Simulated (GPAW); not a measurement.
# Ballistic transport through O2 in line between two Nb chains, cheap and dear, part 2 of 2

How well does O2 in line between two Nb chains conduct at low bias, and how far do basis and functional move the answer?

GPAW 26.7.0; GPAW LCAO, PAW setups; Landauer transmission from Green's functions with principal layers (ASE), zero bias.

So far, transmission at the Fermi level (one spin): step 2 (double-zeta polarised basis, PBE, GPAW) 1.41; step 3 (basis szp(dzp), PBE, GPAW) 1.48; step 4 (basis sz(dzp), PBE, GPAW) 1.41; step 5 (RPBE) 1.40.

### 8. Temperature 700, grid spacing 0.3

Temperature enters only through the Fermi window. The real-space grid carries density and potential; a coarse one breaks translation symmetry along the lead and scatters electrons that should pass.

This step: GPAW LCAO, PAW setups; Landauer transmission from Green's functions with principal layers (ASE), zero bias (GPAW 26.7.0).

run.py

```python
import json
import numpy as np
from ase import Atoms
from ase.transport.calculators import TransportCalculator
from gpaw import GPAW, FermiDirac
from gpaw.lcao.tools import get_lcao_hamiltonian
from scipy.linalg import eigh

# The junction with lead layers at both ends, along the third cell vector
device = Atoms(
    ['Nb', 'Nb', 'Nb', 'Nb', 'Nb', 'Nb', 'Nb', 'O', 'O', 'Nb', 'Nb', 'Nb', 'Nb', 'Nb', 'Nb', 'Nb'],
    positions=[
        [4.50000, 4.50000, 1.17500],
        [4.50000, 4.50000, 3.52500],
        [4.50000, 4.50000, 5.87500],
        [4.50000, 4.50000, 8.22500],
        [4.50000, 4.50000, 10.57500],
        [4.50000, 4.50000, 12.92500],
        [4.50000, 4.50000, 15.27500],
        [4.50000, 4.50000, 16.89440],
        [4.50000, 4.50000, 18.19440],
        [4.50000, 4.50000, 19.81380],
        [4.50000, 4.50000, 22.16380],
        [4.50000, 4.50000, 24.51380],
        [4.50000, 4.50000, 26.86380],
        [4.50000, 4.50000, 29.21380],
        [4.50000, 4.50000, 31.56380],
        [4.50000, 4.50000, 33.91380]],
    cell=[[9.0, 0.0, 0.0], [0.0, 9.0, 0.0], [0.0, 0.0, 35.0888]],
    pbc=True)

# One principal layer of the lead: the first 5 atoms of the device
lead = Atoms(
    ['Nb', 'Nb', 'Nb', 'Nb', 'Nb'],
    positions=[
        [4.50000, 4.50000, 1.17500],
        [4.50000, 4.50000, 3.52500],
        [4.50000, 4.50000, 5.87500],
        [4.50000, 4.50000, 8.22500],
        [4.50000, 4.50000, 10.57500]],
    cell=[[9.0, 0.0, 0.0], [0.0, 9.0, 0.0], [0.0, 0.0, 11.75]],
    pbc=True)

settings = dict(mode='lcao', basis='dzp', xc='PBE', h=0.3,
                occupations=FermiDirac(0.1), maxiter=250,
                mixer=dict(beta=0.1, nmaxold=8, weight=100.0),
                convergence=dict(density=0.0001))
energies = np.arange(-3, 3 + 1e-9, 0.075)
eta = 0.0001
n1, n2 = 1, 1
# k and -k transmit alike, so half of the mesh across the current serves
mesh = [(i, j) for i in range(n1) for j in range(n2) if (i, j) <= (-i % n1, -j % n2)]
weights = np.array([1 if (i, j) == (-i % n1, -j % n2) else 2 for i, j in mesh]) / (n1 * n2)

# [... helper functions left out ...]
fermi_lead = ground_state(lead, (1, 1, 10), 'lead.txt')
fermi_device = ground_state(device, (1, 1, 2), 'device.txt')
# [... loop over the mesh left out, but for ...]
        # Shift the lead onto the potential of the device's first layer
        shift = ((H[:, 0, 0] - H0[:, 0, 0]) / S0[0, 0]).real.mean()
# [...]
kT = 8.617333e-5 * 700
bias = [0.1, 0.2, 0.5, 1.0, 1.5, 2.0]
# [... integrals and printing left out ...]
```

Command:

```sh
$ OMP_NUM_THREADS=1 OPENBLAS_NUM_THREADS=1 python run.py
```

Output:

```text
basis functions: device 432, principal layer 145
Fermi level: lead -2.3969 eV, device -2.4136 eV; lead shifted by 0.0217 eV
largest coupling past the next layer 3.08e-07 eV, largest misfit of the first layer 0.062 eV
  E-E_F (eV)   T (one spin)  [channel counts left out]
    -3.000    1.3385e-02
    -2.925    1.9613e-02
    -2.850    2.6497e-02
    -2.775    3.4161e-02
    -2.700    4.2627e-02
    -2.625    5.1827e-02
    -2.550    7.5172e-02
    -2.475    1.1012e-01
    -2.400    1.4590e-01
    -2.325    1.8498e-01
    -2.250    2.2553e-01
    -2.175    2.6471e-01
    -2.100    3.0080e-01
    -2.025    3.3420e-01
    -1.950    3.6676e-01
    -1.875    4.0093e-01
[...]
2.475    6.8139e-01
     2.550    6.8643e-01
     2.625    6.9144e-01
     2.700    6.9496e-01
     2.775    6.9538e-01
     2.850    6.9129e-01
     2.925    6.8240e-01
     3.000    6.7087e-01
conductance at 700 K: 1.3837 G0 a cell; thermopower -0.6443 uV/K
current from the zero-bias T(E) at 0.1 V: 10.718 uA
current from the zero-bias T(E) at 0.2 V: 21.417 uA
current from the zero-bias T(E) at 0.5 V: 53.242 uA
current from the zero-bias T(E) at 1.0 V: 104.84 uA
current from the zero-bias T(E) at 1.5 V: 154.9 uA
current from the zero-bias T(E) at 2.0 V: 204.31 uA
```

Elapsed: 1.8 min, on 1 thread of Arm Neoverse V2, shared host; peak memory 0.7 GiB.

The run finished with changed settings (temperature = 700 and h = 0.3); it serves as a test.

Side by side:

| quantity | this run | sound run | difference |
| --- | --- | --- | --- |
| conductance (G₀) | 1.3837 | 1.4042 | -0.0205 |
| largest coupling past the next principal layer (eV) | 3.080e-7 | 3.090e-7 | -9.6e-10 |
| largest misfit of the first principal layer (eV) | 0.062304 | 0.061993 | 3.1e-4 |
| shift that aligns the lead (eV) | 0.021697 | 0.022161 | -4.6e-4 |
| transmission at the Fermi level (one spin) | 1.3908 | 1.4064 | -0.0156 |

### 9. Another change of settings

A last run, with other settings again.

Edit run.py of step 8 so:

```diff
@@ -43,4 +43,4 @@
 
-settings = dict(mode='lcao', basis='dzp', xc='PBE', h=0.3,
-                occupations=FermiDirac(0.1), maxiter=250,
+settings = dict(mode='lcao', basis='cc-pVDZ', xc='PBE', h=0.18,
+                occupations=FermiDirac(0.1), maxiter=100,
                 mixer=dict(beta=0.1, nmaxold=8, weight=100.0),
@@ -61,3 +61,3 @@
 # [...]
-kT = 8.617333e-5 * 700
+kT = 8.617333e-5 * 300
 bias = [0.1, 0.2, 0.5, 1.0, 1.5, 2.0]
```

Output:

```text
FileNotFoundError: Could not find required basis set file "Nb.cc-pVDZ.basis".
```

It took 0.65 s on 1 thread; peak memory 0.1 GiB.

The input was rejected at the start.

The program's message: “FileNotFoundError: Could not find required basis set file "Nb.cc-pVDZ.basis".”

The change that led to it: basis = "cc-pVDZ".

### 10. Results

```json
{"conductance": "1.40 G₀", "transmission at the Fermi level, mean of the spins": "1.41", "thermopower": "about 0 (under 1.5 μV/K)"}
```

In the dzp basis the junction conducts 1.40 G₀ at 300 K, with T = 1.41 a spin at the Fermi level; the sz basis reaches that conductance within 10 %. At the Fermi level the three most open eigenchannels pass 0.68, 0.35 and 0.35. Measured against the first run (dzp), the nearest curve is that of dzp-RPBE (r.m.s. 0.011) and the farthest that of sz (0.12). Over the compared runs wall time goes from 142 s (sz) to 307 s (dzp), on a shared host. The geometry was built from estimated bond lengths and not relaxed, so the numbers describe this model structure. The run had no spin polarisation, so a magnetic state, which chains and small molecules with open shells often have, wasn't tested. An evenly spaced straight chain is an idealisation: free chains tend to dimerise, zigzag or, where a band edge lies near the Fermi level, turn magnetic. The currents use the zero-bias T(E) throughout, which holds only while the bias is small against the distance to the nearest feature. The energy step is wider than the thermal energy, so the conductance and thermopower rest on interpolation of T(E).

[Logs are printed without paths, hosts, clocks, repeated set-up lines and the standing remarks that a program may print on its own settings, such as how far it seeks lower states.]

[Hosts, paths, dates, database ids (printed as entryN), source tags and the programs' standing remarks are cut or masked in the printed files.]
